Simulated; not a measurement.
# Settings and their price: twisted Janus MoSSe bilayer, 87.80° (78 atoms)

The cell holds 78 atoms: 26 Mo, 26 S and 26 Se. Its edges and angles: a = 11.610 Å, b = 11.610 Å, c = 21.660 Å, α = 90.0°, β = 90.0°, γ = 120.0°. It derives from MoSeS (Janus MoSSe). Janus MoSSe (a = 3.22 Å) under Janus MoSSe (a = 3.22 Å), bilayer, commensurate cell of 13 unit cells a layer, twist 87.80 deg; facing planes 3.2 Å apart; 12 Å of vacuum; layers as built, displaced by a Gaussian of 0.01 Å. Regions: layer 1, 39 atoms (13 Mo, 13 S and 13 Se); layer 2, 39 atoms (13 Mo, 13 S and 13 Se). Vacuum lies along c.

Geometry: as in the input.

Reference run: Kohn-Sham DFT, PBE+D3(BJ), PAW (set soft_2, large core), plane waves, cutoff 420 eV, Γ point, fixed occupations.

| Property | Result |
| --- | --- |
| r.m.s. force component | 0.2096 eV/Å |
| gap (highest filled to lowest empty level) | 1.147 eV |
| SCF cycles | 17 |
| time | 52 s on 4 threads of Arm Neoverse V2, shared host |

Q: Estimate how much each variant changes the results, and its time and memory.
- cutoff 600 eV
- k-mesh 2×2×1
- dispersion D4
- support functions medium
- functional PBEsol+D3(BJ)
- small-core PAW
- accuracy = "high" and basis.xc_grid = 2

Each row is set against the plane-wave reference (Kohn-Sham DFT, PBE+D3(BJ), PAW (set soft_2, large core), plane waves; r.m.s. force component 0.210 eV/Å). Energies are set beside the reference only for runs with its functional, potentials and electron count. Times are for 4 threads of Arm Neoverse V2, shared host. The reference's time includes ELF and grids, which some other runs skip.

| run | Δ force, r.m.s. (meV/Å) | share of r.m.s. force (%) | Δ energy (meV/atom) | Δ gap (eV) | cycles | time | host memory (GiB) |
| --- | --- | --- | --- | --- | --- | --- | --- |
| reference | - | - | - | - | 17 | 52 s | 3.1 |
| cutoff 600 eV | 0.453 | 0.216 | -0.698 | -1.0e-4 | 17 | 80 s | 5.0 |
| k-mesh 2×2×1 | 11.6 | 5.53 | 14.1 | 0.0027 | 17 | 4.4 min | 6.6 |
| dispersion D4 | 10.9 | 5.18 | - | 0 | 17 | 51 s | 3.1 |
| support functions medium | 1.00 | 0.479 | -0.679 | -5.0e-4 | 21 | 3.7 min | 4.5 |
| functional PBEsol+D3(BJ) | 143 | 68.1 | - | -0.0059 | 18 | 53 s | 3.1 |
| small-core PAW | 4.38 | 2.09 | - | -0.0025 | 13 | 61 s | 3.7 |
| accuracy = "high" and basis.xc_grid = 2 | 0.001 | 4.0e-4 | 0 | 0 | 17 | 51 s | 3.4 |

Accuracy = "high" and basis.xc_grid = 2 had no effect here: forces stay within 0.002 meV/Å and the energy within 0.002 meV/atom. Among the changes of functional, dispersion, potentials or spin set against this reference, functional PBEsol+D3(BJ) moves the forces most, by 143 meV/Å r.m.s. (68 %). Among numerical settings that move the forces the force difference runs from 0.45 meV/Å (cutoff 600 eV) to 12 meV/Å (k-mesh 2×2×1). The tighter setting k-mesh 2×2×1 moves forces by 5.5 %, so the reference isn't converged in that respect. At 78 atoms the run with support functions medium takes roughly 4.4 times the time of plane waves (whose run also made extra analyses, so the like-for-like ratio is larger), in 21 SCF cycles against 17. Differences between support functions and plane waves include what basis error the plane-wave run still has. The slab bears a dipole and has periodic images along its normal, so a spurious field crosses the vacuum.

[Hosts, paths, dates, database ids (printed as entryN), source tags and the programs' standing remarks are cut or masked in the printed files.]
